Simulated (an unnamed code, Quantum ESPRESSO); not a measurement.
# STM maps of 1T-PtSeTe, 1 layer, part 5 of 5

Aim: filled- and empty-state images of 1T-PtSeTe, 1 layer in the Tersoff-Hamann picture.

Quantum ESPRESSO 7.5; plane-wave DFT, PBEsol, GBRV ultrasoft pseudopotentials; geometry and cross-check by the unnamed code with PAW datasets.

So far. Step 2 (Relaxation with the unnamed code): The relaxation lowers the energy by 177 meV an atom. Step 4 (Electrostatic potential): The vacuum slopes by 57 meV/Å, alike on both sides: the field of the images of an uncorrected polar slab, so these levels are no clean work functions.

## 12. Self-consistent run, with ecutrho = 80

One more run, with a changed input.

scf.bad.in

```
&control
  prefix = 'scf.bad'
  outdir = './out'
  pseudo_dir = './pseudo'
  calculation = 'scf'
  tprnfor = .true.
/
&system
  ibrav = 0
  nat = 3
  ntyp = 3
  ecutwfc = 40
  ecutrho = 80
  occupations = 'smearing'
  smearing = 'gaussian'
  degauss = 0.01
/
&electrons
  conv_thr = 1e-07
  mixing_beta = 0.4
  electron_maxstep = 50
  mixing_mode = 'local-TF'
/
ATOMIC_SPECIES
  Te  127.6000  te_pbesol_v1.uspp.F.UPF
  Pt  195.0840  pt_pbesol_v1.4.uspp.F.UPF
  Se  78.9710  se_pbesol_v1.uspp.F.UPF
CELL_PARAMETERS angstrom
  3.88499999999853 0.00000000000000 0.00000000000000
  -1.94249999999927 3.36450869370127 0.00000000000000
  0.00000000000000 0.00000000000000 18.33232548110000
ATOMIC_POSITIONS crystal
  Te  0.666666666667 0.333333333333 0.428729655179
  Pt  -0.000000000000 0.000000000000 0.505759685963
  Se  0.333333333333 0.666666666667 0.576178398258
K_POINTS automatic
  12 12 1 0 0 0
```

Command:

```
> OMP_NUM_THREADS=1 mpirun -n 4 pw.x -nk 4 -in scf.bad.in > scf.bad.out
```

The program printed:

```text
[banner, memory and clock lines left out]
Program PWSCF v.7.5 starts
[citation notice left out]

[...]
Message from routine set_cutoff:
[...]
Message from routine setup:
[...]
bravais-lattice index     =            0
     lattice parameter (alat)  =       7.3416  a.u.
     unit-cell volume          =    1617.0626 (a.u.)^3
     number of atoms/cell      =            3
     number of atomic types    =            3
     number of electrons       =        28.00
     number of Kohn-Sham states=           18
     kinetic-energy cutoff     =      40.0000  Ry
     charge density cutoff     =      80.0000  Ry
     scf convergence threshold =      1.0E-07
     mixing beta               =       0.4000
     number of iterations used =            8  local-TF  mixing
     Exchange-correlation= SLA  PW   PSX  PSC
                           (   1   4  10   8   0   0   0)

[...]
PseudoPot. # 1 for Te read from file:
     ./pseudo/te_pbesol_v1.uspp.F.UPF
     Pseudo is Ultrasoft + core correction, Zval =  6.0
     Generated by new atomic code, or converted to UPF format
     Using radial grid of  891 points,  5 beta functions with:
                l(1) =   0
                l(2) =   0
                l(3) =   1
                l(4) =   1
                l(5) =   2
     Q(r) pseudized with  6 coefficients,  rinner =    1.800   1.800   1.800
                                                       1.800   1.800

     PseudoPot. # 2 for Pt read from file:
     ./pseudo/pt_pbesol_v1.4.uspp.F.UPF
     Pseudo is Ultrasoft + core correction, Zval = 16.0
     Generated by new atomic code, or converted to UPF format
     Using radial grid of  985 points,  6 beta functions with:
                l(1) =   0
                l(2) =   0
                l(3) =   1
                l(4) =   1
                l(5) =   2
                l(6) =   2
     Q(r) pseudized with  8 coefficients,  rinner =    1.300   1.300   1.300
                                                       1.300   1.300

     PseudoPot. # 3 for Se read from file:
     ./pseudo/se_pbesol_v1.uspp.F.UPF
     Pseudo is Ultrasoft + core correction, Zval =  6.0
     Generated by new atomic code, or converted to UPF format
     Using radial grid of  877 points,  6 beta functions with:
                l(1) =   0
                l(2) =   0
                l(3) =   1
                l(4) =   1
                l(5) =   2
                l(6) =   2
     Q(r) pseudized with  8 coefficients,  rinner =    1.300   1.300   1.300
                                                       1.300   1.300

     atomic species   valence    mass     pseudopotential
     Te                6.00   127.60000     Te( 1.00)
     Pt               16.00   195.08400     Pt( 1.00)
     Se                6.00    78.97100     Se( 1.00)

      6 Sym. Ops. (no inversion) found

[...]
number of k points=    19  Gaussian smearing, width (Ry)=  0.0100
[...]
Dense  grid:    19659 G-vectors     FFT dimensions: (  24,  24, 100)

     Check: negative core charge=   -0.000141

     Initial potential from superposition of free atoms

     starting charge      27.4997, renormalised to      28.0000

     negative rho (up, down):  2.232E-01 0.000E+00
     Starting wfcs are   20 randomized atomic wfcs

     Self-consistent Calculation

     iteration #  1     ecut=    40.00 Ry     beta= 0.40
     Davidson diagonalization with overlap
     ethr =  1.00E-02,  avg # of iterations =  6.3

     negative rho (up, down):  2.048E-01 0.000E+00

     total energy              =    -280.37465119 Ry
     estimated scf accuracy    <       1.95445303 Ry

     iteration #  2     ecut=    40.00 Ry     beta= 0.40
[...]
negative rho (up, down):  1.968E-01 0.000E+00

[...]
total energy              =    -280.27550503 Ry
     estimated scf accuracy    <       0.49027807 Ry

     iteration #  3     ecut=    40.00 Ry     beta= 0.40
[...]
negative rho (up, down):  2.109E-01 0.000E+00

[...]
total energy              =    -280.36709946 Ry
     estimated scf accuracy    <       0.02645876 Ry

     iteration #  4     ecut=    40.00 Ry     beta= 0.40
[...]
negative rho (up, down):  2.176E-01 0.000E+00

[...]
total energy              =    -280.37075139 Ry
     estimated scf accuracy    <       0.01530335 Ry

     iteration #  5     ecut=    40.00 Ry     beta= 0.40
[...]
negative rho (up, down):  2.130E-01 0.000E+00

[...]
total energy              =    -280.37029146 Ry
     estimated scf accuracy    <       0.00350328 Ry

     iteration #  6     ecut=    40.00 Ry     beta= 0.40
[...]
negative rho (up, down):  2.105E-01 0.000E+00

[...]
total energy              =    -280.37099430 Ry
     estimated scf accuracy    <       0.00067903 Ry

[...]
iteration # 12     ecut=    40.00 Ry     beta= 0.40
[...]
negative rho (up, down):  2.065E-01 0.000E+00

[...]
total energy              =    -280.37105155 Ry
     estimated scf accuracy    <       0.00000423 Ry

     iteration # 13     ecut=    40.00 Ry     beta= 0.40
[...]
negative rho (up, down):  2.065E-01 0.000E+00

[...]
total energy              =    -280.37105098 Ry
     estimated scf accuracy    <       0.00000060 Ry

     iteration # 14     ecut=    40.00 Ry     beta= 0.40
[...]
negative rho (up, down):  2.064E-01 0.000E+00

[...]
total energy              =    -280.37105049 Ry
     estimated scf accuracy    <       0.00000043 Ry

     iteration # 15     ecut=    40.00 Ry     beta= 0.40
[...]
negative rho (up, down):  2.064E-01 0.000E+00

[...]
End of self-consistent calculation

          k = 0.0000 0.0000 0.0000 (  6951 PWs)   bands (ev):

   -53.8560 -53.8560 -53.8288 -14.5348 -12.4720  -6.0450  -6.0399  -6.0399
    -4.0634  -4.0634  -2.6690  -1.6222  -1.0454  -1.0454   1.6400   1.6400
     1.9597   2.5777

          k = 0.0000 0.0962 0.0000 (  6945 PWs)   bands (ev):

   -53.8564 -53.8561 -53.8287 -14.4702 -12.4635  -6.0815  -5.9997  -5.9496
    -4.1461  -4.1051  -2.8220  -1.5514  -1.1829  -1.0753   1.1110   1.5208
     2.0818   2.6743

[...]
the Fermi energy is    -0.5507 ev

!    total energy              =    -280.37105056 Ry
     estimated scf accuracy    <       0.00000002 Ry
     smearing contrib. (-TS)   =      -0.00000000 Ry
     internal energy E=F+TS    =    -280.37105056 Ry

     The total energy is F=E-TS. E is the sum of the following terms:
     one-electron contribution =    -858.24039253 Ry
     hartree contribution      =     432.72429752 Ry
     xc contribution           =    -100.34870455 Ry
     ewald contribution        =     245.49374901 Ry

     convergence has been achieved in  15 iterations

     negative rho (up, down):  2.064E-01 0.000E+00

     Forces acting on atoms (cartesian axes, Ry/au):

     atom    1 type  1   force =     0.00000000    0.00000000    0.01105949
     atom    2 type  2   force =     0.00000000    0.00000000    0.00320671
     atom    3 type  3   force =     0.00000000    0.00000000   -0.01426620

     Total force =     0.018334     Total SCF correction =     0.000367

[...]
```

Residual by cycle:

cycle, log10 residual and a bar from the least value:
```
        1        0.3 ##############################
        2       -0.3 ############################
        4       -1.8 ######################
        5       -2.5 ####################
        6       -3.2 #################
        7       -3.9 ##############
        9       -4.2 #############
       10       -4.8 ###########
       11       -5.2 #########
       12       -5.4 #########
       14       -6.4 #####
       15       -7.7
```

The SCF loop closed, but a setting was changed on purpose, so the numbers serve as a test and not as the result.

The fault put into the input: a density cutoff under four times the waves' (system.ecutrho = 80).

Beside the run it was changed from:

| quantity | this run | unchanged run | difference |
| --- | --- | --- | --- |
| free energy (eV) | -3814.642 | -3814.369 | -0.27 |
| SCF iterations | 15 | 13 |  |

The free energy moves by -91 meV an atom.

## 13. Results

```yaml
corrugation_minus_1_to_0_ev_current_set_at_2p5_a: 0.89 Å
corrugation_minus_1_to_0_ev_current_set_at_3p5_a: 0.34 Å
corrugation_0_to_1_ev_current_set_at_2p5_a: 0.53 Å
corrugation_0_to_1_ev_current_set_at_3p5_a: 0.34 Å
corrugation_0_to_2p2_ev_current_set_at_2p5_a: 0.55 Å
corrugation_0_to_2p2_ev_current_set_at_3p5_a: 0.40 Å
```

What this shows: The largest range of heights, 0.89 Å, belongs to the window -1 to 0 eV. For filled states (-1 to 0 eV) the brightest point lies 0.0 Å, in the plane, from a top Se atom, and the map's contrast (largest over least) is 5.3. For empty states (0 to 1 eV) the brightest point lies 0.0 Å, in the plane, from a top Se atom, and the map's contrast (largest over least) is 3.0. Corrugations from the two codes differ by at most 0.12 Å; the cause was not traced. The unnamed code ran under PBE. The images are Tersoff-Hamann maps for an s-wave tip at heights below those of a real microscope, with no tip-induced band bending. Spin-orbit coupling is left out; depending on the atoms that carry the levels of interest, it can split and shift them by tenths of an eV to an eV or more.

[Logs are printed without paths, hosts, clocks, repeated set-up lines and the standing remarks that a program may print on its own settings, such as how far it seeks lower states.]

[Hosts, paths, dates, database ids (printed as entryN), source tags and the programs' standing remarks are cut or masked in the printed files.]

[Maps of the electrostatic potential energy from the unnamed code leave out the sawtooth potential of an applied field or a dipole correction, so their vacuum need not be flat; planar profiles and work functions include it.]
